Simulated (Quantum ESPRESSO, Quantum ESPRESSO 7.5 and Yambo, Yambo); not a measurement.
## TeWS (1T monolayer (Janus)): G0W0 with and without spin-orbit coupling

Wanted: the effect of spin-orbit coupling on the quasiparticle gap of TeWS (1T monolayer (Janus)).

Program: Quantum ESPRESSO 7.5 and Yambo 5.3.0. Level of theory: PBE and many-body steps on it, plane waves. Results are calculated unless marked as measured.

### Step 1. Set-up

The cell holds 3 atoms: 1 W, 1 S and 1 Te. Its edges and angles: a = 3.330 Å, b = 3.330 Å, c = 16.000 Å, α = 90.0°, β = 90.0°, γ = 120.0°. Vacuum lies along c.

The structure was relaxed with PBE. The runs that relaxed it are not among those shown. Spin-orbit coupling is left out unless a step names it.

### Step 2. Empty states on the mesh, 6×6×1 mesh, 72 bands

This step: Quantum ESPRESSO 7.5; DFT, PBE, plane waves, norm-conserving pseudopotentials.

The sums over transitions need many empty states on a uniform mesh; this step solves for them.

Input file pw.in:

```
&control
  calculation = 'nscf'
  prefix = 'x'
  outdir = 'o'
  pseudo_dir = 'pseudo'
/
&system
  ibrav = 0
  nat = 3
  ntyp = 3
  ecutwfc = 88.0
  nbnd = 72
  force_symmorphic = .true.
/
&electrons
  conv_thr = 1e-9
  electron_maxstep = 80
  diago_full_acc = .true.
  diago_thr_init = 5e-6
/
ATOMIC_SPECIES
  W 183.84 W.upf
  S 32.06 S.upf
  Te 127.6 Te.upf
CELL_PARAMETERS angstrom
  3.3296837682 -0.0000000000 0.0000000000
  -1.6648418841 2.8835907299 0.0000000000
  0.0000000000 0.0000000000 16.0000000000
ATOMIC_POSITIONS crystal
  W 0.0000000000 0.0000000000 0.5114268546
  S 0.3333333333 0.6666666667 0.6032849268
  Te 0.6666666667 0.3333333333 0.3852882187
K_POINTS automatic
  6 6 1 0 0 0
```

Command:

```bash
> OMP_NUM_THREADS=1 mpirun -n 4 pw.x -nk 4 -in pw.in > pw.out
```

Output:

```text
Program PWSCF v.7.5 starts

     This program is part of the open-source Quantum ESPRESSO suite
     for quantum simulation of materials; please cite
         "P. Giannozzi et al., J. Phys.:Condens. Matter 21 395502 (2009);
         "P. Giannozzi et al., J. Phys.:Condens. Matter 29 465901 (2017);
         "P. Giannozzi et al., J. Chem. Phys. 152 154105 (2020);
     in publications or presentations arising from this work. More details at

     Atomic positions and unit cell read from directory:
     o/x.save/

     Message from routine setup:
[...]
-157.0607-107.1088-107.1085-107.0448 -71.5473 -35.8488 -35.7361 -35.7169
[...]
22.7953  23.0240  23.3745  23.5041  23.9729  24.6530  24.6882  24.9795
    24.9939  25.5543  26.0344  26.7685  26.8943  27.4846  27.7715  28.0559

          k = 0.0000-0.5774 0.0000 ( 14442 PWs)   bands (ev):

     [... further k-points ...]

     highest occupied, lowest unoccupied level (ev):     3.0699    3.4995

     XML data file, pseudopotentials, collected wavefunctions

=------------------------------------------------------------------------------=
   JOB DONE.
=------------------------------------------------------------------------------=
```

Run time: 18 s. Hardware: 4 MPI ranks of Arm Neoverse V2, shared host; peak memory 0.73 GiB; 73 s of CPU time.

Numbers from this step:

* gap: 0.4296 eV
* k of the valence top: 0.3333, 0.3333, 0
* k of the conduction bottom: 0.1667, 0.1667, 0
* least direct gap: 0.6673 eV
* k points computed: 7
* lowest point of the top converged band, above the valence top: 23.91 eV

On this mesh the gap is 0.430 eV.

The density comes from a self-consistent run that is not shown.

### Step 3. Conversion and set-up

This step: Yambo 5.3.0; conversion and set-up on PBE, plane waves, norm-conserving pseudopotentials.

The states are converted to the many-body program's format and the q mesh is built.

Command:

```bash
> (cd o/x.save; p2y > p2y.log; mv SAVE ../..); yambo > setup.log
```

Output:

```text
 Yambo, version 5.3.0

 [02] CORE Variables Setup
 =========================

  [02.01] Unit cells
  ==================

  Cell kind             :  HCP
  Atoms in the cell     :  W  S  Te
  number of W  atoms    :  1
  number of S  atoms    :  1
  number of Te atoms    :  1

  List of atomic masses
  Mass of W     :  183.8400
  Mass of S     :  32.06000
  Mass of Te    :  127.6000

  List of atomic coordinates    : [cc]
  W1       :   0.00000   0.00000  15.46331  order 1
  S1       : -0.31461E-09   3.6328       18.241      order 2
[...]
BZ  Q-points                                      :   36

 K/Q-points units:
 rlu = crystal or reduced units; cc = cartesian coordinates; iku = interal k-units

 Q [1]          [rlu]:  0.000000  0.000000  0.000000
 Q [2]          [rlu]:  0.12456E-16  0.16667       0.0000
 Q [3]          [rlu]:  0.24912E-16  0.33333       0.0000
 Q [4]          [rlu]: -0.37368E-16 -0.50000       0.0000
 Q [5]          [rlu]:  0.166667  0.166667  0.000000
 Q [6]          [rlu]:  0.166667  0.333333  0.000000
 Q [7]          [rlu]:  0.333333  0.333333  0.000000

  [03.01] X indexes
  =================

   [03.01.01] Sigma indexes
   ========================

 [06] Game Over & Game summary
```

### Step 4. Scalar-relativistic

G0W0 replaces the xc potential by the self-energy, built once from these orbitals. Only a window of levels is corrected, while the sums run over the empty bands that the input names.

This step: G0W0 on PBE, plane waves, norm-conserving pseudopotentials.

Input file gw1.in:

```
HF_and_locXC
gw0
dyson
ppa
em1d
rim_cut
rim_w
RandQpts= 3000000
RandGvec= 100 RL
CUTGeo= "slab z"
RandGvecW= 9 RL
EXXRLvcs= 88 Ry
VXCRLvcs= 352 Ry
Chimod= "HARTREE"
% BndsRnXp
 1 | 72 |
%
NGsBlkXp= 5.5 Ry
% LongDrXp
 1 | 1 | 0 |
%
% GbndRnge
 1 | 72 |
%
DysSolver= "n"
ExtendOut
PPAPntXp= 27.21138 eV
% QPkrange
 7 | 7 | 21 | 24 |
 5 | 5 | 21 | 24 |
 1 | 1 | 21 | 24 |
%
```

Command:

```bash
> OMP_NUM_THREADS=1 mpirun -n 4 yambo -F gw1.in -J gw1 -C gw1 > gw1.log
```

Output:

```text
 Yambo, version 5.3.0

 [02] CORE Variables Setup
 =========================

  [... cell, symmetries and grids as in the set-up ...]

  [02.05] Energies & Occupations
  ==============================

  [X] === General ===
  [X] Electronic Temperature                        :  0.000000  0.000000 [eV K]
  [X] Bosonic    Temperature                        :  0.000000  0.000000 [eV K]
  [X] Finite Temperature mode                       : no
  [X] El. density                                   :  0.28642E+24 [cm-3]
  [X] Fermi Level                                   :  3.069917 [eV]

  [X] === Gaps and Widths ===
  [X] Conduction Band Min                           :  0.429560 [eV]
  [X] Valence Band Max                              :  0.000000 [eV]
  [X] Filled Bands                                  :  22
  [X] Empty Bands                                   :   23   72
  [X] Direct Gap                                    :  0.667250 [eV]
  [X] Direct Gap localized at k                     :   7
  [X] Indirect Gap                                  :  0.429560 [eV]
  [X] Indirect Gap between kpts                     :   7   5
  [X] Last valence band width                       :  1.012031 [eV]
  [X] 1st conduction band width                     :  1.108779 [eV]

 [03] Transferred momenta grid and indexing
 ==========================================

 IBZ Q-points                                      :   7
 BZ  Q-points                                      :   36

 K/Q-points units:
 rlu = crystal or reduced units; cc = cartesian coordinates; iku = interal k-units

 Q [1]          [rlu]:  0.000000  0.000000  0.000000
 Q [2]          [rlu]:  0.12456E-16  0.16667       0.0000
 Q [3]          [rlu]:  0.24912E-16  0.33333       0.0000
 Q [4]          [rlu]: -0.37368E-16 -0.50000       0.0000
 Q [5]          [rlu]:  0.166667  0.166667  0.000000
 Q [6]          [rlu]:  0.166667  0.333333  0.000000
 Q [7]          [rlu]:  0.333333  0.333333  0.000000

 [04] Coloumb potential Random Integration (RIM)
 ===============================================

 Performing RIM of v_slab

  [04.01] RIM initialization
  ==========================

  * Diagonal components only detected *

  8 x (sBL volume)        :  0.053171 [a.u.]
  sBZ random points       :  3000000
  Points outside the sBZ  :  24001124
  RL volume               :  0.239269 [a.u.]
  Integrated volume       :  0.239258 [a.u.]

  [04.02] RIM integrals
  =====================

  Gamma point sphere radius             :  0.045123 [a.u.]
  Points outside the sphere             :  2398760
  [Int_sBZ(q=0) 1/q^2]*(Vol_sBZ)^(-1/3) =:  7.599685
                                 should be <:  7.795600

  Summary of Coulomb integrals for non-metallic bands |Q|[au] RIM/Bare

  Q [1] 0.100000E-4 0.974869 * Q [2] 0.192175 1.055569
  Q [5] 0.332856 1.038406 * Q [3] 0.384349 1.031464
  Q [6] 0.508446 1.019467 * Q [4] 0.576524 1.015540
  Q [7] 0.665713 1.011492
  Non-periodic chartesian directions : none
  Optical renormalization            :  30.23562 [au]
  Polarizability dimension           : length

 [05] Coloumb potential CutOffslab
 =================================

 Cut directionsZ
 Slab Cutoff:Z
 Symmetry test passed : yes

 [06] Dipoles
 ============

  [06.01] Setup: observables and procedures
  =========================================

  [WARNING] [x,Vnl] slows the Dipoles computation. To neglect it rename the ns.kb_pp file

 [07] Dynamic Dielectric Matrix (PPA)
 ====================================

 [WR./gw1//ndb.pp]---------------------------------------------------------------
  Brillouin Zone Q/K grids (IBZ/BZ)                :    7   36    7   36
  RL vectors                                       :  17659 [WF]
  Coulomb cutoff potential                         : slab z
  Electronic Temperature                           :  0.000000 [K]
  Bosonic    Temperature                           :  0.000000 [K]
  PPA    diel. fun.  energies                      : Perdew, Burke & Ernzerhof(X)+Perdew, Burke & Ernzerhof(C)
[...]
<23|nlXC|23> = -11.74284 -0.27579E-17 <23|lXC|23> = -14.57383 -0.28323E-15
 <24|nlXC|24> = -11.74281 -0.57922E-18 <24|lXC|24> = -14.57382  0.000000

  Corrections @ K [5] :  [eV]
 <21|nlXC|21> = -15.62328 -0.37819E-17 <21|lXC|21> = -13.86435  0.11801E-16
 <22|nlXC|22> = -14.84055  0.83897E-17 <22|lXC|22> = -14.71013 -0.47204E-16
[...]
Corrections @ K [7] :  [eV]
[...]
<22|nlXC|22> = -13.38163  0.33853E-18 <22|lXC|22> = -14.35591 -0.47204E-16
 <23|nlXC|23> = -12.19192  0.81195E-17 <23|lXC|23> = -15.34956 -0.25962E-15
 <24|nlXC|24> = -11.56501 -0.36873E-17 <24|lXC|24> = -15.98850  0.000000

  [08.01] Hartree-Fock occupations report
  =======================================

  [Hartree-Fock] === General ===
  [Hartree-Fock] Electronic Temperature             :  0.000000  0.000000 [eV K]
  [Hartree-Fock] Bosonic    Temperature             :  0.000000  0.000000 [eV K]
  [Hartree-Fock] Finite Temperature mode            : no
  [Hartree-Fock] El. density                        :  0.28642E+24 [cm-3]
  [Hartree-Fock] Fermi Level                        :  3.069917 [eV]

  [Hartree-Fock] === Gaps and Widths ===
  [Hartree-Fock] Conduction Band Min                :  0.638863 [eV]
  [Hartree-Fock] Valence Band Max                   :  0.974280 [eV]
  [Hartree-Fock] Filled Bands                       :  22
  [Hartree-Fock] Empty Bands                        :   23   72
  [Hartree-Fock] Direct Gap                         :  1.173278 [eV]
  [Hartree-Fock] Direct Gap localized at k          :   6
  [Hartree-Fock] Indirect Gap                       : -0.335417 [eV]
  [Hartree-Fock] Indirect Gap between kpts          :   7   6
  [Hartree-Fock] Last valence band width            :  1.986312 [eV]
  [Hartree-Fock] 1st conduction band width          :  3.263888 [eV]

 [09] Dyson equation: Newton solver
 ==================================

  [09.01] RIM-W interpolation
  ===========================

  [WARNING] RIM-W works only for 2D semiconductors with slab cutoff
  Found compatible q grid: 2D
  q_min[ 1 ]:  0.16667      0.40519E-11   0.0000     [rlu]
   0.166667  0.083333  0.000000 [iku]
  q_min[ 2 ]:  0.12456E-16  0.16667       0.0000     [rlu]
   0.12456E-16  0.16667       0.0000     [iku]
  G-vectors :   9
  G-vectors loaded:   63
  Number of interpolated frequencies:  2

  Evaluating coefficients q = 0
  Evaluating coefficients q = 0

  [09.02] RIM-W integrals
  =======================

  8 x (sBL volume)        :  0.053171 [a.u.]
  sBZ random points       :  3000000
  Points outside the sBZ  :  24001124
  RL volume               :  0.239269 [a.u.]
  Integrated volume       :  0.239258 [a.u.]

  [09.03] RIM integrals
  =====================

  Comparison between head Wc = W - v averages: < Wc > [au] RIM-W/RIM

   < -Wc [Q = 1] > 0.552234E-1 0.208445E-3 * < -Wc [Q = 2] > 0.006098 0.005909
   < -Wc [Q = 3] > 0.001052 0.001030 * < -Wc [Q = 4] > 0.351790E-3 0.348166E-3
   < -Wc [Q = 5] > 0.001540 0.001499 * < -Wc [Q = 6] > 0.494826E-3 0.488526E-3
   < -Wc [Q = 7] > 0.232350E-3 0.230339E-3

  Comparison between head Wc = W - v averages: < Wc > [au] RIM-W/RIM

   < -Wc [G = 1,G`=0] > 0.552234E-1 0.208445E-3 * < -Wc [G = 2,G`=0] >-0.002792 0.000000
   < -Wc [G = 3,G`=0] >-0.002792 0.000000 * < -Wc [G = 4,G`=0] >-0.326001E-4  0.00000
   < -Wc [G = 5,G`=0] >-0.325939E-4  0.00000 * < -Wc [G = 6,G`=0] > 0.197863E-3  0.00000
   < -Wc [G = 7,G`=0] > 0.197857E-3  0.00000 * < -Wc [G = 8,G`=0] >-0.205488E-4  0.00000
   < -Wc [G = 9,G`=0] >-0.205487E-4  0.00000

 [10] G0W0 (W PPA)
 =================

 [  GW  ] Bands range     :    1   72
 [GW/PPA] G damping       :  0.100000 [eV]

 QP @ state[ 1 ] K range:  1  1
 QP @ state[ 1 ] b range:  21  24
 QP @ state[ 2 ] K range:   5   5
 QP @ state[ 2 ] b range:  21  24
 QP @ state[ 3 ] K range:   7   7
 QP @ state[ 3 ] b range:  21  24

  Sc/G bands                                       :    1   72
  Sc/G damping                                     :  0.100000 ev
  Sc bands terminator                              : no
  Sx RL components                                 :  14467

  QP @ state[ 1 ] K range                          :  1  1
  QP @ state[ 1 ] b range                          :  21  24
  QP @ state[ 2 ] K range                          :   5   5
  QP @ state[ 2 ] b range                          :  21  24
  QP @ state[ 3 ] K range                          :   7   7
  QP @ state[ 3 ] b range                          :  21  24
  GF energies kind                                 : Perdew, Burke & Ernzerhof(X)+Perdew, Burke & Ernzerhof(C)
  GF WF`s kind                                     : Perdew, Burke & Ernzerhof(X)+Perdew, Burke & Ernzerhof(C)
  Xs energies kind                                 : Perdew, Burke & Ernzerhof(X)+Perdew, Burke & Ernzerhof(C)
  Xs WF`s kind                                     : Perdew, Burke & Ernzerhof(X)+Perdew, Burke & Ernzerhof(C)

 [14] Game Over & Game summary
```

This step gave:

```yaml
g0w0_gap_on_the_points_computed: 0.7032 eV
starting_gap_on_the_mesh: 0.4296 eV
k_of_the_valence_top: 0.3333, 0.3333, 0
k_of_the_conduction_bottom: 0.1667, 0.1667, 0
least_direct_g0w0_gap_on_the_computed_points: 0.9959 eV
z_at_the_valence_top: 0.6733
z_at_the_conduction_bottom: 0.6657
```

The gap on the mesh goes from 0.43 eV to 0.70 eV, a correction of +0.27 eV.

### Step 5. Empty states on the mesh, 6×6×1 mesh, 144 bands

This step: Quantum ESPRESSO 7.5; DFT, PBE with spin-orbit coupling, plane waves, norm-conserving pseudopotentials.

Changes to pw.in since step 2:

```diff
@@ -11,4 +11,6 @@
   ecutwfc = 88.0
-  nbnd = 72
+  nbnd = 144
   force_symmorphic = .true.
+  noncolin = .true.
+  lspinorb = .true.
 /
```

Command:

```bash
> OMP_NUM_THREADS=1 mpirun -n 4 pw.x -nk 4 -in pw.in > pw.out
```

Output:

```text
[banner, memory and clock lines left out]
Program PWSCF v.7.5 starts

     Atomic positions and unit cell read from directory:
     o/x.save/

     Message from routine setup:
     using ibrav=0 with symmetry is DISCOURAGED, use correct ibrav instead

     G-vector sticks info

     bravais-lattice index     =            0
     lattice parameter (alat)  =       6.2922  a.u.
     unit-cell volume          =    1036.7002 (a.u.)^3
     number of atoms/cell      =            3
     number of atomic types    =            3
     number of electrons       =        44.00
[...]
[... 6 further rows ...]
[...]
k = 0.0000 0.3849 0.0000 ( 14464 PWs)   bands (ev):

  -156.8849-156.8849-113.7026-113.7026-104.0161-104.0161-103.9748-103.9748
[...]
[... 6 further rows ...]
    25.4266  25.4621  25.8174  25.8275  26.2930  26.3760  27.1010  27.1558
    27.5291  27.5553  27.8648  27.9561  28.0221  28.0328  28.2293  28.2325

          k = 0.0000-0.5774 0.0000 ( 14442 PWs)   bands (ev):

     [... further k-points ...]

     highest occupied, lowest unoccupied level (ev):     3.0744    3.3149

     XML data file, pseudopotentials, collected wavefunctions
```

The job ended after 94 s (4 MPI ranks; peak memory 1.8 GiB).

Numbers from this step:

| Quantity | Value |
| --- | --- |
| gap | 0.2406 eV |
| k of the valence top | 0.3333, 0.3333, 0 |
| k of the conduction bottom | 0.1667, 0.1667, 0 |
| least direct gap | 0.4972 eV |
| k points computed | 7 |
| lowest point of the top converged band, above the valence top | 23.95 eV |

On this mesh the gap is 0.241 eV.

The density comes from a self-consistent run that is not shown, made with spin-orbit coupling and fully relativistic files.

(Part 1 of 2 ends here.)

[Paths, hosts, dates, memory and timing lines, banners, echoed tables and standing remarks are left out of the program output.]

[Logs are printed without paths, hosts, clocks, repeated set-up lines and the standing remarks that a program may print on its own settings, such as how far it seeks lower states.]

[Runs of the session that timed out or met a known fault of the program may be left out.]

[Hosts, paths, dates, database ids (printed as entryN), source tags and the programs' standing remarks are cut or masked in the printed files.]
